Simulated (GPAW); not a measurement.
**Optical response of GaN**

Wanted: where GaN starts to absorb, how strongly, and its refractive index. The cell comes from an older database entry, whose edges can differ from later determinations, mostly by under a per cent.

Calculated with GPAW 26.7.0; DFT, PBE, plane-wave PAW (GPAW data sets), scalar-relativistic, RPA, optical limit.

The database entry behind the starting cell differs from later determinations by our own check (about 0.3 % short, ideal inner coordinate), so it need not match the best structure at ambient conditions.

### 1. The starting structure

Symmetry: P6_3mc, No. 186, hexagonal system. The conventional cell has a = 3.180 Å, b = 3.180 Å, c = 5.166 Å, α = 90.00°, β = 90.00°, γ = 120.00°. Ga has 4 N at 1.94 to 1.95 Å nearest. Nearest to N lie 4 Ga at 1.94 to 1.95 Å. Farther neighbours and most contacts between anions are not listed.

Coordinates:

```
Ga N
1.0
     3.18000    0.00000    0.00000
    -1.59000    2.75396    0.00000
     0.00000    0.00000    5.16600
Ga N
2 2
Direct
  0.66667 0.33333 0.50000
  0.33333 0.66667 0.00000
  0.66667 0.33333 0.87500
  0.33333 0.66667 0.37500
```

### 2. Ground state

First the ground state: is it a metal or has it a gap?

This step: DFT, PBE, plane-wave PAW (GPAW data sets), scalar-relativistic, ground state (GPAW 26.7.0).

The input, gs.py:

```python
from ase import Atoms
from ase.dft.bandgap import bandgap
from gpaw import GPAW, PW, FermiDirac

atoms = Atoms(['Ga', 'Ga', 'N', 'N'],
              cell=[[3.180000000000, 0.000000000000, 0.000000000000],
                    [-1.590000000000, 2.753960784000, 0.000000000000],
                    [0.000000000000, 0.000000000000, 5.166000000000]],
              scaled_positions=[[0.666666666700, 0.333333333300, 0.500000000000],
                                [0.333333333300, 0.666666666700, 0.000000000000],
                                [0.666666666700, 0.333333333300, 0.875000000000],
                                [0.333333333300, 0.666666666700, 0.375000000000]],
              pbc=[True, True, True])
atoms.calc = GPAW(mode=PW(500), xc='PBE', kpts={'size': (9, 9, 5), 'gamma': True},
                  occupations=FermiDirac(0.05), maxiter=150, txt='gs.txt')
print('energy (eV)', atoms.get_potential_energy())
print('Fermi level (eV)', atoms.calc.get_fermi_level())
print('valence electrons', atoms.calc.get_number_of_electrons())
print('gap (eV)', bandgap(atoms.calc, output=None)[0])
print('direct gap (eV)', bandgap(atoms.calc, direct=True, output=None)[0])
atoms.calc.write('gs.gpw')
```

Command:

```
$ OMP_NUM_THREADS=1 python gs.py
```

Numbers of over 12 decimals in the logs are rounded to 6 here.

Log:

```text
__  _  _
 | _ |_)|_||  |
 |__||  | ||/\| - 26.7.0

Versions:
  Python: 3.12.14
  ASE:    3.29.0
  Numpy:  2.5.5
  Scipy:  1.18.1
  Libxc:  7.0.0

Input parameters:
  mode=PW(ecut=500.0),
  kpts=MonkhorstPack(size=(9, 9, 5), gamma=True),
  maxiter=150,
  occupations=Occupations(name='fermi-dirac', width=0.05, fixmagmom=False),
  xc=XC(name='PBE')

Diagonalizing LCAO Hamiltonian
Converting LCAO to pw mode

           N

           Ga
        N

        Ga

Atoms  # Å, Bohr magnetons
|   | symbol |         x |        y |        z |    initial magnetic moments |
| 0 |     Ga |  1.590000 | 0.917987 | 2.583000 | ( 0.0000,  0.0000,  0.0000) |
| 1 |     Ga | -0.000000 | 1.835974 | 0.000000 | ( 0.0000,  0.0000,  0.0000) |
| 2 |      N |  1.590000 | 0.917987 | 4.520250 | ( 0.0000,  0.0000,  0.0000) |
| 3 |      N | -0.000000 | 1.835974 | 1.937250 | ( 0.0000,  0.0000,  0.0000) |

Unit cell  # Å
| periodic |         x |        y |        z |  lengths |     angles |
|      yes |  3.180000 | 0.000000 | 0.000000 | 3.180000 |  90.000000 |
|      yes | -1.590000 | 2.753961 | 0.000000 | 3.180000 |  90.000000 |
|      yes |  0.000000 | 0.000000 | 5.166000 | 5.166000 | 120.000000 |

Number of symmetries: 6
Symmetry operations  # r_c * U_cc + t_c -> r_c
|   | kind |            matrix            |
| 0 |  σ   |  1, 1, 0,  0,-1, 0,  0, 0, 1 |
| 1 |  E   |  1, 0, 0,  0, 1, 0,  0, 0, 1 |
| 2 |  C3  |  0, 1, 0, -1,-1, 0,  0, 0, 1 |
| 3 |  σ   |  0,-1, 0, -1, 0, 0,  0, 0, 1 |
| 4 |  σ   | -1, 0, 0,  1, 1, 0,  0, 0, 1 |
| 5 |  C3  | -1,-1, 0,  1, 0, 0,  0, 0, 1 |

BZ-sampling:
  Number of BZ points: 405
  Number of IBZ points: 50

  Monkhorst-Pack size: [9, 9, 5]
  Monkhorst-Pack shift: [0, 0, 0]

K-points  # in reciprocal-cell coordinates
|     |                                coordinates |     weight |
|   0 | (  0.00000000,   0.00000000,   0.00000000) | 0.00246914 |
|   1 | (  0.00000000,   0.00000000,   0.20000000) | 0.00493827 |
|   2 | (  0.00000000,   0.00000000,   0.40000000) | 0.00493827 |
|   3 | (  0.11111111,   0.00000000,  -0.40000000) | 0.01481481 |
|   4 | (  0.11111111,   0.00000000,  -0.20000000) | 0.01481481 |
|   5 | (  0.11111111,   0.00000000,   0.00000000) | 0.01481481 |
|   6 | (  0.11111111,   0.00000000,   0.20000000) | 0.01481481 |
|   7 | (  0.11111111,   0.00000000,   0.40000000) | 0.01481481 |
|   8 | (  0.22222222,  -0.11111111,   0.00000000) | 0.01481481 |
|   9 | (  0.22222222,  -0.11111111,   0.20000000) | 0.02962963 |
| ... |                                            |            |
|  49 | (  0.44444444,   0.44444444,   0.40000000) | 0.02962963 |

Plane wave coefficients: 1165
Cutoff: 500.0 eV

Spin-components: 1 (collinear spins)
Bands:           14
Projectors:      20
Spin-degeneracy: 2
Datatype:        complex128

Parallelization:
  kpt:    1
  domain: 1
  band:   1

Density:
  Valence electrons: 16.0
  Components: 1
  Grid points: [18 18 27]
  Charge: 0.0  # |e|

Potential:
  Grid points: [18 18 27]

species:
  Ga:
    name:    Gallium
    id:
    Z:       31.0
    valence: 3
    core:    28
    charge:  0.0  # [|e|]
    compensation charges:
      type: gauss
      rc: 0.37  # [Å]
      lmax: 2
    cutoffs:
      filter: 2.06  # [Å]
      core: 4.17  # [Å]
    projectors
    | kind |    occ | energy [eV] | rcut [Å] |
    |   4s |  2.000 |      -8.945 |    1.164 |
    |   4p |  1.000 |      -2.580 |    1.164 |
    |    s |        |      18.266 |    1.164 |
    |    p |        |      24.631 |    1.164 |
    |    d |        |       0.000 |    1.164 |

    Using partial waves for Ga as LCAO basis

  N:
    name:    Nitrogen
    id:
    Z:       7.0
    valence: 5
    core:    2
    charge:  0.0  # [|e|]
    compensation charges:
      type: gauss
      rc: 0.18  # [Å]
      lmax: 2
    cutoffs:
      filter: 1.11  # [Å]
      core: 0.96  # [Å]
    projectors
    | kind |    occ | energy [eV] | rcut [Å] |
    |   2s |  2.000 |     -18.583 |    0.603 |
    |   2p |  3.000 |      -7.089 |    0.529 |
    |    s |        |       8.629 |    0.603 |
    |    p |        |      20.123 |    0.529 |
    |    d |        |       0.000 |    0.577 |

    Using partial waves for N as LCAO basis

Reference energy: -108732.786066  # eV

eigensolver:
  PPCG
  Converge bands: occupied
  niter=2

density mixing:
  MSR1-Mixer
  Pratt-step length: 0.05
  Maximum mixing coefficient: 0.75
  Old densities: 10
  SVD Regularization: 0.005
  Good broyden scale: 1.0
  Trust region scale: 1.0
  Backstep threshold: 4.0
  History deletion threshold: 6.0
  Fourier metric: weight=20.0, sigma=0.015

occupation numbers:
  Fermi-Dirac:
    width: 0.0500  # eV

poisson solver:
  ecut: 4000.0  # eV

xc functional:
  name: PBE with 2 nearest neighbor stencil

convergence criteria:
- Maximum [total energy] change in last 3 cyles: 0.0005 eV / valence electron
- Maximum integral of absolute [dens]ity change: 0.0001 electrons / valence electron
- Maximum integral of absolute [eigenst]ate change: 4e-08 eV^2 / valence electron
maximum number of iterations: 150

SCF iterations
|iter     |      energy | eigst |  dens |
|iter:   1||  -26.266192 | -0.32 |       |
|iter:   2||  -25.392313 | -1.70 | -0.57 |
|iter:   3||  -22.965358 | -0.35 | -0.63 |
|iter:   4||  -22.962830 | -2.38 | -1.29 |
|iter:   5||  -22.962556c| -3.34 | -1.59 |
|iter:   6||  -22.962641c| -5.01 | -2.83 |
|iter:   7||  -22.962668c| -5.79 | -3.18 |
|iter:   8||  -22.962665c| -6.39 | -3.77 |
|iter:   9||  -22.962666c| -8.21c| -4.46c|

Converged in 9 steps
SCF loop duration: 15.801 s (1.756 s/step)
Energy contributions relative to reference atoms: (reference = -108732.786066)

Energy contributions:
  Kinetic:          65.310565
  Coulomb:         -55.452360
  Zero:              0.000479
  External:          0.000000
  Xc:              -32.821349
  Entropy:          -0.000000
  Spinorbit:         0.000000
  ----------------------------
  Free energy:     -22.962666
  Extrapolated:    -22.962666

dipole moment: (-0.000054, -0.000022, -11.563286)  # |e|*Ang

Fermi level: 7.561
Eigenvalues  # (at kpt = [0.000, 0.000, 0.000])
| band index |      eig [eV] | occ [0-2] |
|          0 |        -9.505 |     2.000 |
|          1 |        -7.143 |     2.000 |
|          2 |        -0.523 |     2.000 |
|          3 |         5.537 |     2.000 |
|          4 |         5.537 |     2.000 |
|          5 |         6.545 |     2.000 |
|          6 |         6.632 |     2.000 |
|          7 |         6.632 |     2.000 |
|          8 |         8.575 |     0.000 |
|          9 |        10.945 |     0.000 |
|         10 |        15.982 |     0.000 |
|         11 |        16.578 |     0.000 |
|         12 |        16.578 |     0.000 |
|         13 |        17.518 |     0.000 |

Gap: 1.943 eV
Transition (v -> c):
  (s=0, k=0, n=7, [0.00, 0.00, 0.00]) -> (s=0, k=0, n=8, [0.00, 0.00, 0.00])
No difference between direct/indirect transitions

--- standard output ---
energy (eV) -22.962666
Fermi level (eV) 7.560826
valence electrons 16.0
gap (eV) 1.942998
direct gap (eV) 1.942998
```

Run time: 18 s. Hardware: 1 thread of Arm Neoverse V1, shared host; peak memory 0.15 GiB.

Numbers from this step:

* energy: -22.96 eV
* Fermi energy: 7.561 eV
* gap on the k-mesh: 1.943 eV
* direct gap on the mesh: 1.943 eV
* electrons: 16

There is a gap, 1.94 eV on this mesh (points off the mesh can give less), so no carriers' term is needed.

### 3. Bands for the response

The response needs many more empty bands than the density does.

This step: DFT, PBE, plane-wave PAW (GPAW data sets), scalar-relativistic, bands at fixed density (GPAW 26.7.0).

The input, nscf.py:

```python
from ase.dft.bandgap import bandgap
from gpaw import GPAW, FermiDirac

calc = GPAW('gs.gpw').fixed_density(kpts={'size': (12, 12, 6), 'gamma': True}, nbands=37, convergence={'bands': 31},
                                    occupations=FermiDirac(0.001), txt='nscf.txt')
print('gap (eV)', bandgap(calc, output=None)[0])
print('direct gap (eV)', bandgap(calc, direct=True, output=None)[0])
print('top band over the Fermi level (eV)', min(calc.get_eigenvalues(kpt=k)[30] for k in range(len(calc.get_ibz_k_points()))) - calc.get_fermi_level())
calc.write('full.gpw', mode='all')
```

Command:

```
$ OMP_NUM_THREADS=1 python nscf.py
```

Log:

```text
Diagonalizing LCAO Hamiltonian
Converting LCAO to pw mode
convergence criteria:
- Maximum integral of absolute [eigenst]ate change: 4e-08 eV^2 / valence electron
maximum number of iterations: 150

SCF iterations
|iter     |      energy | eigst |  dens |
|iter:   1||             | +3.10 |       |
|iter:   2||             | +1.37 |       |
|iter:   3||             | -0.00 |       |
|iter:   4||             | -1.06 |       |
|iter:   5||             | -2.25 |       |
|iter:   6||             | -3.47 |       |
|iter:   7||             | -4.66 |       |
|iter:   8||             | -5.80 |       |
|iter:   9||             | -6.88 |       |
|iter:  10||             | -7.43c|       |
SCF steps: 10
  __  _  _
 | _ |_)|_||  |
 |__||  | ||/\| - 26.7.0

Versions:
  Python: 3.12.14
  ASE:    3.29.0
  Numpy:  2.5.5
  Scipy:  1.18.1
  Libxc:  7.0.0

Input parameters:
  mode=PW(ecut=500.0),
  convergence={'bands': 31},
  gpts=array([18, 18, 27]),
  kpts=MonkhorstPack(size=(12, 12, 6), gamma=True),
  maxiter=150,
  nbands=37,
  occupations=Occupations(name='fermi-dirac', width=0.001, fixmagmom=False),
  parallel={},
  xc=XC(name='PBE')

--- standard output ---
gap (eV) 1.942998
direct gap (eV) 1.942998
top band over the Fermi level (eV) 26.579730
```

Run time: 86 s. Hardware: 1 thread; peak memory 0.24 GiB.

(Part 1 of 2 ends here.)

[Machine, clock and banner lines and Python warnings are left out of the logs.]

[Logs are printed without paths, hosts, clocks, repeated set-up lines and the standing remarks that a program may print on its own settings, such as how far it seeks lower states.]

[Hosts, paths, dates, database ids (printed as entryN), source tags and the programs' standing remarks are cut or masked in the printed files.]
